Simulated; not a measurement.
# Superlattices: Al5InSb5As, Al2InSb2As, AlIn2SbAs2 and AlIn5SbAs5 by DFT and G0W0, part 3 of 3

Wanted: a short ladder of methods on each member of a series (Al5InSb5As, Al2InSb2As, AlIn2SbAs2 and AlIn5SbAs5; superlattices).

PBEsol, HSE06 and G0W0, plane waves, PAW. Known limits of the many-body steps: not at the basis limit; mesh may overstate the screening; no spin-orbit coupling; coarse k mesh.

So far. Step 9 (Al2InSb2As, (InAs)2(AlSb)4 along [001]: PBEsol+SOC): The gap stands −0.14 eV against PBEsol. Step 10 (AlIn2SbAs2, (InAs)4(AlSb)2 along [001]: PBEsol): At this level the gap is all but closed.

In doubt: masses and optical values from hybrid runs of this build are listed as unsure, which bears on the screening that GW takes from such a start.

## Step 11: AlIn2SbAs2, (InAs)4(AlSb)2 along [001]: G0W0

This step: G0W0 on HSE06, plane waves, PAW; PAW set soft_1.

The input, input.yaml:

```yaml
crystal:
  lattice:
    - [4.329325676, 0.0, 0.0]
    - [0.0, 4.3129781338, 0.0]
    - [0.0, 0.0, 18.2779023471]
  atoms:
    - { symbol: In, position: [0.0, 0.0, 0.0449319811] }
    - { symbol: As, position: [0.5, 0.0, 0.1274716839] }
    - { symbol: In, position: [0.5, 0.5, 0.2107259475] }
    - { symbol: As, position: [0.0, 0.5, 0.2932234998] }
    - { symbol: In, position: [0.0, 0.0, 0.3763090973] }
    - { symbol: As, position: [0.5, 0.0, 0.4588570733] }
    - { symbol: In, position: [0.5, 0.5, 0.5418396621] }
    - { symbol: As, position: [0.0, 0.5, 0.625465346] }
    - { symbol: Al, position: [0.0, 0.0, 0.6963228423] }
    - { symbol: Sb, position: [0.5, 0.0, 0.7805577729] }
    - { symbol: Al, position: [0.5, 0.5, 0.8655283476] }
    - { symbol: Sb, position: [0.0, 0.5, 0.9490212337] }
kpoints:
  mp_grid: { grid: [4, 4, 2] }
hamiltonian:
  xc: hse06
  pseudopotentials: { kind: paw, paw: { folder: soft_1 } }
scf:
  occupations: { method: fixed }
gw:
  n_empty_bands: 833
  ecut_chi: 105
  qp_bands: [v4, c4]
  qp_kpoints: band_edges
  screening: { model: contour_deformation }
```

Command:

```console
> dft run input.yaml --threads 3 --pin off --max-ram 92160MiB --backend cuda --events-out ev --progress --plain --runs-dir out --devices 1 --max-vram 13GiB
```

Numbers of over 12 decimals in the logs are rounded to 6 here.

Output:

```text
GPUs: using 1 of 1 available (devices: 1).
[...]
GPU FFT provider: cuFFT
GPU libraries: cuBLAS 13.8.2, cuFFT 12.4.0, cuSOLVER 12.3.4
Crystal: 12 atoms, lattice volume = 341.290 Å³
Basis set: ecut = 420 eV, 6669 PW (Γ)
Bands: 89, of which v1, the nominal top of the filled ones, is band 74 counted from 1 (73 counted from 0)
Symmetry: 4 space group operations
[...]
k-points: 18 of 32
[...]
0    77      8.8444    -6.4471    -3.5622    -9.8899  0.7848     8.7253     8.7249  root
     0    78      8.9904    -6.4911    -3.5579    -9.9068  0.7868     8.8488     8.8482  root
[...]
17    75      9.0306    -5.8655    -3.5630    -9.2717  0.7847     8.8745     8.8738  root
    17    76      9.0725    -5.8746    -3.5573    -9.2677  0.7856     8.9091     8.9083  root
    17    77      9.2382    -6.2813    -3.5420    -9.6430  0.7900     9.0587     9.0579  root
    17    78      9.2417    -6.2979    -3.5509    -9.6721  0.7896     9.0658     9.0650  root
[key lines of the parts left out:]
Free energy (F): -55893.252108 eV
Fermi energy:    6.867556 eV
```

Elapsed: 7.3 min, on 1 × NVIDIA H100 80GB HBM3 (shared by 6 runs) with 3 threads of AMD EPYC 7R13 (Zen 3), shared host; peak memory 5.9 GiB.

This step gave:

| Property | Result |
| --- | --- |
| bands summed | 907 |
| RPA ε∞ on this mesh (eigenvalues) | 12.94, 15.32, 18.06 |
| plane waves in the screening matrix | 819 |
| G0W0 gap on the mesh | 0.9672 eV |
| k of the valence top | 0, 0, 0 |
| k of the conduction bottom | 0, 0, 0 |
| starting gap on the mesh | 0.7518 eV |
| least direct G0W0 gap on the computed points | 0.9672 eV |

The gap on the mesh goes from 0.75 eV to 0.97 eV, a correction of +0.22 eV. Between the two edge states, bare exchange in place of the xc potential would open the gap by 4.30 eV, and correlation takes back 4.08 eV.

## Step 12: AlIn2SbAs2, (InAs)4(AlSb)2 along [001]: HSE06

This step: DFT, HSE06, plane waves, PAW; PAW set soft_1.

Edit input.yaml of step 11 so:

```diff
@@ -24,8 +24,5 @@
 scf:
-  occupations: { method: fixed }
-gw:
-  n_empty_bands: 833
-  ecut_chi: 105
-  qp_bands: [v4, c4]
-  qp_kpoints: band_edges
-  screening: { model: contour_deformation }
+  occupations: { method: fermi_dirac, width: 0.03 }
+  n_extra_bands: 8
+output:
+  eigenvalues: true
```

Output:

```text
[...]
GPUs: using 1 of 1 available (devices: 1).
[...]
GPU FFT provider: cuFFT
GPU libraries: cuBLAS 13.8.2, cuFFT 12.4.0, cuSOLVER 12.3.4
Crystal: 12 atoms, lattice volume = 341.290 Å³
Basis set: ecut = 420 eV, 6669 PW (Γ)
Bands: 82, of which v1, the nominal top of the filled ones, is band 74 counted from 1 (73 counted from 0)
Symmetry: 4 space group operations
[...]
k-points: 18 of 32
[...]
Fermi energy:    7.244699 eV
[...]
--- Band table (eV; the first three rows and the last of 18) ---
  k-point 0: bands = [... 70 lower, 5.9669, 6.6551, 6.6762, 6.8675, 7.6194, 8.5062, 8.8444, 8.9904, ... 4 higher]
  k-point 1: bands = [... 70 lower, 6.2020, 6.2847, 6.4872, 6.7802, 8.3334, 8.4858, 8.7636, 8.9352, ... 4 higher]
  k-point 2: bands = [... 70 lower, 5.8806, 5.9367, 6.0427, 6.4339, 8.6023, 8.7777, 9.2158, 9.4087, ... 4 higher]
  k-point 17: bands = [... 70 lower, 4.1191, 4.1395, 4.1541, 4.2090, 9.0306, 9.0725, 9.2382, 9.2417, ... 4 higher]
[key lines of the parts left out:]
Free energy (F): -55893.252108 eV
```

Elapsed: 46 s, on 1 × NVIDIA H100 80GB HBM3 (shared by 6 runs) with 3 threads; peak memory 2.1 GiB; 54 s of CPU time.

Numbers from this step:

- gap: 0.7518 eV
- valence top at: k = Γ
- conduction bottom at: k = Γ
- least direct gap: 0.7518 eV

The gap stands +0.73 eV against PBEsol.

## Step 13: AlIn5SbAs5, (InAs)5(AlSb)1 along [001]: PBEsol

This step: DFT, PBEsol, plane waves, PAW; PAW set soft_1.

The input, input.yaml:

```yaml
crystal:
  lattice:
    - [4.3225840653, 0.0, 0.0]
    - [0.0, 4.3018774353, 0.0]
    - [0.0, 0.0, 18.2596832654]
  atoms:
    - { symbol: In, position: [0.0, 0.0, 0.0435482665] }
    - { symbol: As, position: [0.5, 0.0, 0.1262641173] }
    - { symbol: In, position: [0.5, 0.5, 0.2099449839] }
    - { symbol: As, position: [0.0, 0.5, 0.2926396258] }
    - { symbol: In, position: [0.0, 0.0, 0.3761896901] }
    - { symbol: As, position: [0.5, 0.0, 0.4589594768] }
    - { symbol: In, position: [0.5, 0.5, 0.5424230122] }
    - { symbol: As, position: [0.0, 0.5, 0.6252152338] }
    - { symbol: In, position: [0.0, 0.0, 0.7086038688] }
    - { symbol: As, position: [0.5, 0.0, 0.7925150616] }
    - { symbol: Al, position: [0.5, 0.5, 0.8638929637] }
    - { symbol: Sb, position: [0.0, 0.5, 0.9473479859] }
kpoints:
  mp_grid: { grid: [6, 6, 2] }
  band_path:
    path:
      - [[0.0, 0.0, 0.0], [0.5, 0.0, 0.0], [0.5, 0.5, 0.0], [0.0, 0.5, 0.0], [0.0, 0.0, 0.0], [0.0, 0.0, 0.5], [0.5, 0.0, 0.5], [0.5, 0.5, 0.5], [0.0, 0.5, 0.5], [0.0, 0.0, 0.5]]
      - [[0.5, 0.0, 0.0], [0.5, 0.0, 0.5]]
      - [[0.0, 0.5, 0.0], [0.0, 0.5, 0.5]]
      - [[0.5, 0.5, 0.0], [0.5, 0.5, 0.5]]
    npoints: 10
hamiltonian:
  xc: pbesol
  pseudopotentials: { kind: paw, paw: { folder: soft_1 }, xc_functional: pbe }
scf:
  occupations: { method: fermi_dirac, width: 0.02 }
  n_extra_bands: 8
output:
  eigenvalues: true
  write_density: true
  write_potential: true
  elf: true
  volumetric_format: npy
```

Output:

```text
[...]
GPUs: using 1 of 1 available (devices: 1).
[...]
GPU FFT provider: cuFFT
GPU libraries: cuBLAS 13.8.2, cuFFT 12.4.0, cuSOLVER 12.3.4
Crystal: 12 atoms, lattice volume = 339.543 Å³
Basis set: ecut = 420 eV, 6593 PW (Γ)
Bands: 87, of which v1, the nominal top of the filled ones, is band 79 counted from 1 (78 counted from 0)
Symmetry: 4 space group operations
[...]
k-points: 32 of 72
[...]
--- Band table (eV; the first three rows and the last of 32) ---
  k-point 0: bands = [... 75 lower, 6.5408, 6.9589, 7.0844, 7.1079, 7.2337, 8.4037, 8.6878, 8.8060, ... 4 higher]
  k-point 1: bands = [... 75 lower, 6.7855, 6.7873, 6.8994, 7.1115, 7.9646, 8.3260, 8.5936, 8.7084, ... 4 higher]
  k-point 2: bands = [... 75 lower, 6.3850, 6.4898, 6.5757, 7.0104, 8.3525, 8.6864, 8.8320, 9.0418, ... 4 higher]
  k-point 31: bands = [... 75 lower, 4.6681, 4.6879, 4.7710, 4.8137, 8.8314, 8.9938, 9.0031, 9.0116, ... 4 higher]
[key lines of the parts left out:]
SCF converged after 10 iterations
Free energy (F): -58627.443734 eV
Fermi energy:    7.209752 eV
```

It took 17 s on 1 × NVIDIA H100 80GB HBM3 (shared by 6 runs) with 3 threads; peak memory 1.3 GiB.

This step gave:

| Item | Value |
| --- | --- |
| gap | 0.003648 eV |
| valence top at | k = (0.050, 0.000, 0.000) |
| conduction bottom at | k = (0.000, 0.000, 0.050) |
| least direct gap | 0.03906 eV |

At this level the gap is all but closed.

The electronic bands at the labelled points (eV, zero at the top of the highest nominally filled band):

```tsv
point	band 76	band 77	band 78	band 79	band 80	band 81	band 82	band 83
Γ	-0.69	-0.27	-0.14	-0.12	0.01	1.18	1.46	1.58
halfway	-0.83	-0.77	-0.65	-0.14	1.14	1.16	1.50	1.93
X	-1.13	-1.10	-1.10	-0.31	1.15	1.27	1.29	1.54
halfway	-1.80	-1.76	-1.73	-1.58	1.95	2.17	2.24	2.24
S	-2.42	-2.41	-2.32	-2.30	1.24	1.35	1.53	1.93
halfway	-1.79	-1.76	-1.72	-1.70	1.96	2.08	2.11	2.35
Y	-1.17	-1.14	-1.14	-0.93	1.07	1.22	1.26	1.61
halfway	-0.87	-0.83	-0.73	-0.35	1.04	1.25	1.61	1.87
Γ	-0.69	-0.27	-0.14	-0.12	0.01	1.18	1.46	1.58
halfway	-0.65	-0.56	-0.19	-0.04	0.37	1.16	1.40	1.64
Z	-0.44	-0.44	-0.33	-0.12	0.74	1.10	1.37	1.48
halfway	-0.85	-0.83	-0.56	-0.17	1.15	1.25	1.60	1.86
U	-1.10	-1.09	-1.05	-0.31	0.72	0.84	1.76	2.03
halfway	-1.95	-1.80	-1.71	-1.61	1.84	2.03	2.07	2.18
R	-2.56	-2.54	-2.46	-2.41	1.60	1.77	1.78	1.78
halfway	-1.93	-1.93	-1.72	-1.71	1.85	1.94	2.07	2.18
T	-1.14	-1.08	-1.05	-0.93	0.57	0.89	1.94	1.99
halfway	-0.86	-0.78	-0.56	-0.46	1.08	1.30	1.76	1.82
Z	-0.44	-0.44	-0.33	-0.12	0.74	1.10	1.37	1.48
jump to X	-1.13	-1.10	-1.10	-0.31	1.15	1.27	1.29	1.54
halfway	-1.13	-1.10	-1.10	-0.31	0.87	1.01	1.57	1.85
U	-1.10	-1.09	-1.05	-0.31	0.72	0.84	1.76	2.03
jump to Y	-1.17	-1.14	-1.14	-0.93	1.07	1.22	1.26	1.61
halfway	-1.17	-1.14	-1.14	-0.93	0.75	1.02	1.61	1.82
T	-1.14	-1.08	-1.05	-0.93	0.57	0.89	1.94	1.99
jump to S	-2.42	-2.41	-2.32	-2.30	1.24	1.35	1.53	1.93
```

The cell holds 12 atoms: 5 In, 5 As, 1 Al and 1 Sb. Its edges and angles: a = 4.323 Å, b = 4.302 Å, c = 18.260 Å, α = 90.0°, β = 90.0°, γ = 90.0°. It derives from InAs. Regions: InAs, 10 atoms (5 In and 5 As); AlSb, 2 atoms (1 Al and 1 Sb). The structure's axis is c.

The structure was relaxed with PBEsol.

## Step 14: AlIn5SbAs5, (InAs)5(AlSb)1 along [001]: G0W0

This step: G0W0 on HSE06, plane waves, PAW; PAW set soft_1.

The input, input.yaml:

```yaml
crystal:
  lattice:
    - [4.3225840653, 0.0, 0.0]
    - [0.0, 4.3018774353, 0.0]
    - [0.0, 0.0, 18.2596832654]
  atoms:
    - { symbol: In, position: [0.0, 0.0, 0.0435482665] }
    - { symbol: As, position: [0.5, 0.0, 0.1262641173] }
    - { symbol: In, position: [0.5, 0.5, 0.2099449839] }
    - { symbol: As, position: [0.0, 0.5, 0.2926396258] }
    - { symbol: In, position: [0.0, 0.0, 0.3761896901] }
    - { symbol: As, position: [0.5, 0.0, 0.4589594768] }
    - { symbol: In, position: [0.5, 0.5, 0.5424230122] }
    - { symbol: As, position: [0.0, 0.5, 0.6252152338] }
    - { symbol: In, position: [0.0, 0.0, 0.7086038688] }
    - { symbol: As, position: [0.5, 0.0, 0.7925150616] }
    - { symbol: Al, position: [0.5, 0.5, 0.8638929637] }
    - { symbol: Sb, position: [0.0, 0.5, 0.9473479859] }
kpoints:
  mp_grid: { grid: [4, 4, 2] }
hamiltonian:
  xc: hse06
  pseudopotentials: { kind: paw, paw: { folder: soft_1 } }
scf:
  occupations: { method: fixed }
gw:
  n_empty_bands: 829
  ecut_chi: 105
  qp_bands: [v4, c4]
  qp_kpoints: band_edges
  screening: { model: contour_deformation }
```

Output:

```text
GPUs: using 1 of 1 available (devices: 1).
[...]
GPU FFT provider: cuFFT
GPU libraries: cuBLAS 13.8.2, cuFFT 12.4.0, cuSOLVER 12.3.4
Crystal: 12 atoms, lattice volume = 339.543 Å³
Basis set: ecut = 420 eV, 6593 PW (Γ)
Bands: 95, of which v1, the nominal top of the filled ones, is band 79 counted from 1 (78 counted from 0)
Symmetry: 4 space group operations
[...]
k-points: 18 of 32
[...]
0    82      9.1198    -6.5138    -3.6177    -9.9767  0.7735     8.9662     8.9651  root
     0    83      9.2364    -6.4901    -3.5851    -9.9169  0.7742     9.0793     9.0781  root
[...]
17    80      9.2532    -6.1905    -3.5628    -9.5742  0.7738     9.0756     9.0741  root
    17    81      9.4246    -6.1883    -3.5686    -9.5673  0.7756     9.2366     9.2350  root
    17    82      9.4460    -6.1886    -3.5607    -9.5563  0.7759     9.2547     9.2530  root
    17    83      9.4562    -6.4201    -3.5580    -9.7835  0.7771     9.2634     9.2617  root
[key lines of the parts left out:]
Free energy (F): -59325.755944 eV
Fermi energy:    7.016882 eV
```

Wall time 6.2 min (1 × NVIDIA H100 80GB HBM3 (shared by 6 runs) with 3 threads); peak memory 6.2 GiB; 9.3 min of CPU time.

Numbers from this step:

```yaml
bands_summed: 908
rpa_eps_infinity_on_this_mesh_eigenvalues: 20.37, 24.15, 35.78
plane_waves_in_the_screening_matrix: 815
g0w0_gap_on_the_mesh: 0.6745 eV
k_of_the_valence_top: 0, 0, 0
k_of_the_conduction_bottom: 0, 0, 0
starting_gap_on_the_mesh: 0.5138 eV
least_direct_g0w0_gap_on_the_computed_points: 0.6745 eV
```

The gap on the mesh goes from 0.51 eV to 0.67 eV, a correction of +0.16 eV. Between the two edge states, bare exchange in place of the xc potential would open the gap by 4.29 eV, and correlation takes back 4.13 eV.

## Step 15: AlIn5SbAs5, (InAs)5(AlSb)1 along [001]: HSE06

This step: DFT, HSE06, plane waves, PAW; PAW set soft_1.

Edit input.yaml of step 14 so:

```diff
@@ -24,8 +24,5 @@
 scf:
-  occupations: { method: fixed }
-gw:
-  n_empty_bands: 829
-  ecut_chi: 105
-  qp_bands: [v4, c4]
-  qp_kpoints: band_edges
-  screening: { model: contour_deformation }
+  occupations: { method: fermi_dirac, width: 0.03 }
+  n_extra_bands: 8
+output:
+  eigenvalues: true
```

Output:

```text
[...]
GPUs: using 1 of 1 available (devices: 1).
[...]
GPU FFT provider: cuFFT
GPU libraries: cuBLAS 13.8.2, cuFFT 12.4.0, cuSOLVER 12.3.4
Crystal: 12 atoms, lattice volume = 339.543 Å³
Basis set: ecut = 420 eV, 6593 PW (Γ)
Bands: 87, of which v1, the nominal top of the filled ones, is band 79 counted from 1 (78 counted from 0)
Symmetry: 4 space group operations
[...]
k-points: 18 of 32
[...]
Fermi energy:    7.274540 eV
[...]
--- Band table (eV; the first three rows and the last of 18) ---
  k-point 0: bands = [... 75 lower, 6.2605, 6.8301, 6.8560, 7.0169, 7.5306, 8.8287, 9.1198, 9.2363, ... 4 higher]
  k-point 1: bands = [... 75 lower, 6.5007, 6.5080, 6.6468, 6.9048, 8.3477, 8.7081, 9.0061, 9.1623, ... 4 higher]
  k-point 2: bands = [... 75 lower, 6.0844, 6.0948, 6.2478, 6.6043, 8.7633, 8.9806, 9.3291, 9.5876, ... 4 higher]
  k-point 17: bands = [... 75 lower, 4.2219, 4.2484, 4.3638, 4.4198, 9.2532, 9.4246, 9.4460, 9.4562, ... 4 higher]
[key lines of the parts left out:]
Free energy (F): -59325.755945 eV
```

It took 41 s on 1 × NVIDIA H100 80GB HBM3 (shared by 6 runs) with 3 threads; peak memory 2.2 GiB.

Numbers from this step:

```yaml
gap: 0.5138 eV
valence_top_at: k = Γ
conduction_bottom_at: k = Γ
least_direct_gap: 0.5138 eV
```

The gap stands +0.51 eV against PBEsol.

## Step 16: The series together

Gaps in eV; G0W0 is the gap on the mesh, lowered by the amount that the mesh misses the start's edges, a rough step that assumes the same correction there; * marks bindings not settled in the k mesh.

```tsv
member	atoms	space group	PBEsol	HSE06	spin-orbit change	G0W0	exciton binding	GW time
Al5InSb5As, (InAs)1(AlSb)5 along [001]	12	Pmm2	0.82	1.50	−0.16	1.44	-	5.4 min
Al2InSb2As, (InAs)2(AlSb)4 along [001]	12	Pmm2	0.57	1.31	−0.14	1.17	-	4.7 min
AlIn2SbAs2, (InAs)4(AlSb)2 along [001]	12	Pmm2	0.02	0.75	-	0.97	-	7.3 min
AlIn5SbAs5, (InAs)5(AlSb)1 along [001]	12	Pmm2	0.00	0.51	-	0.67	-	6.2 min
```

Where the band-edge states of (InAs)1(AlSb)5 along [001] lie (the cut between layers is rough, so equal layers can differ by a few per cent):

Share of the window's density in each layer, cut midway between layers. Edge layer shares, by row:

```tsv
states	window from the valence top (eV)	InAs	AlSb
valence edge	-0.08 to 0	0.169	0.831
conduction edge	0.77 to 0.9	0.376	0.624
```

Where the band-edge states of (InAs)2(AlSb)4 along [001] lie (the cut between layers is rough, so equal layers can differ by a few per cent):

Share of the window's density in each layer, cut midway between layers. Edge layer shares, by row:

```tsv
states	window from the valence top (eV)	InAs	AlSb
valence edge	-0.08 to 0	0.264	0.736
conduction edge	0.52 to 0.65	0.486	0.514
```

## Step 17: Outcome

```
Al5InSb5As, (InAs)1(AlSb)5 along [001] : PBEsol 0.82, HSE06 1.50, G0W0 1.44 eV
Al2InSb2As, (InAs)2(AlSb)4 along [001] : PBEsol 0.57, HSE06 1.31, G0W0 1.17 eV
AlIn2SbAs2, (InAs)4(AlSb)2 along [001] : PBEsol 0.02, HSE06 0.75, G0W0 0.97 eV
AlIn5SbAs5, (InAs)5(AlSb)1 along [001] : PBEsol 0.00, HSE06 0.51, G0W0 0.67 eV
```

G0W0 starts from PBEsol for Al5InSb5As, (InAs)1(AlSb)5 along [001], PBEsol for Al2InSb2As, (InAs)2(AlSb)4 along [001], HSE06 for AlIn2SbAs2, (InAs)4(AlSb)2 along [001] and HSE06 for AlIn5SbAs5, (InAs)5(AlSb)1 along [001], so its column mixes starts. The structures are generated and relaxed with symmetry kept; the mixed members are model cells. Bands and cutoff are finite, so the gap is not at the basis limit. The miss can reach some tenths of an eV and take either sign; the mesh is an error of its own. For (InAs)1(AlSb)5 along [001]: the 4×4×2 mesh is coarse for this cell (its supercell is 17 Å along the shortest edge). The RPA ε∞ on it, from the PBEsol start, is 13.81, 17.96 and 18.57; such meshes misread the long-range screening, most where the gap is narrow. The many-body steps are scalar-relativistic: spin-orbit coupling is not in them. For (InAs)2(AlSb)4 along [001]: the 4×4×2 mesh is coarse for this cell (its supercell is 17 Å along the shortest edge). The RPA ε∞ on it, from the PBEsol start, is 18.37, 23.86 and 28.92; such meshes misread the long-range screening, most where the gap is narrow. For (InAs)4(AlSb)2 along [001]: the 4×4×2 mesh is coarse for this cell (its supercell is 17 Å along the shortest edge). The RPA ε∞ on it, from the HSE06 start, is 12.94, 15.32 and 18.06; such meshes misread the long-range screening, most where the gap is narrow. For (InAs)5(AlSb)1 along [001]: the 4×4×2 mesh is coarse for this cell (its supercell is 17 Å along the shortest edge). The RPA ε∞ on it, from the HSE06 start, is 20.37, 24.15 and 35.78; such meshes misread the long-range screening, most where the gap is narrow. For (InAs)5(AlSb)1 along [001]: the RPA ε∞ on this mesh reaches over 25; with a narrow direct gap a coarse mesh can overstate it, and the correction is then too small.

[Paths, hosts, dates, memory and timing lines, banners, echoed tables and standing remarks are left out of the program output.]

[Logs are printed without paths, hosts, clocks, repeated set-up lines and the standing remarks that a program may print on its own settings, such as how far it seeks lower states.]

[Runs of the session that timed out or met a known fault of the program may be left out.]

[Cells called generated may have been cut or substituted from an entry of the Crystallography Open Database or the Materials Project.]

[Hosts, paths, dates, database ids (printed as entryN), source tags and the programs' standing remarks are cut or masked in the printed files.]
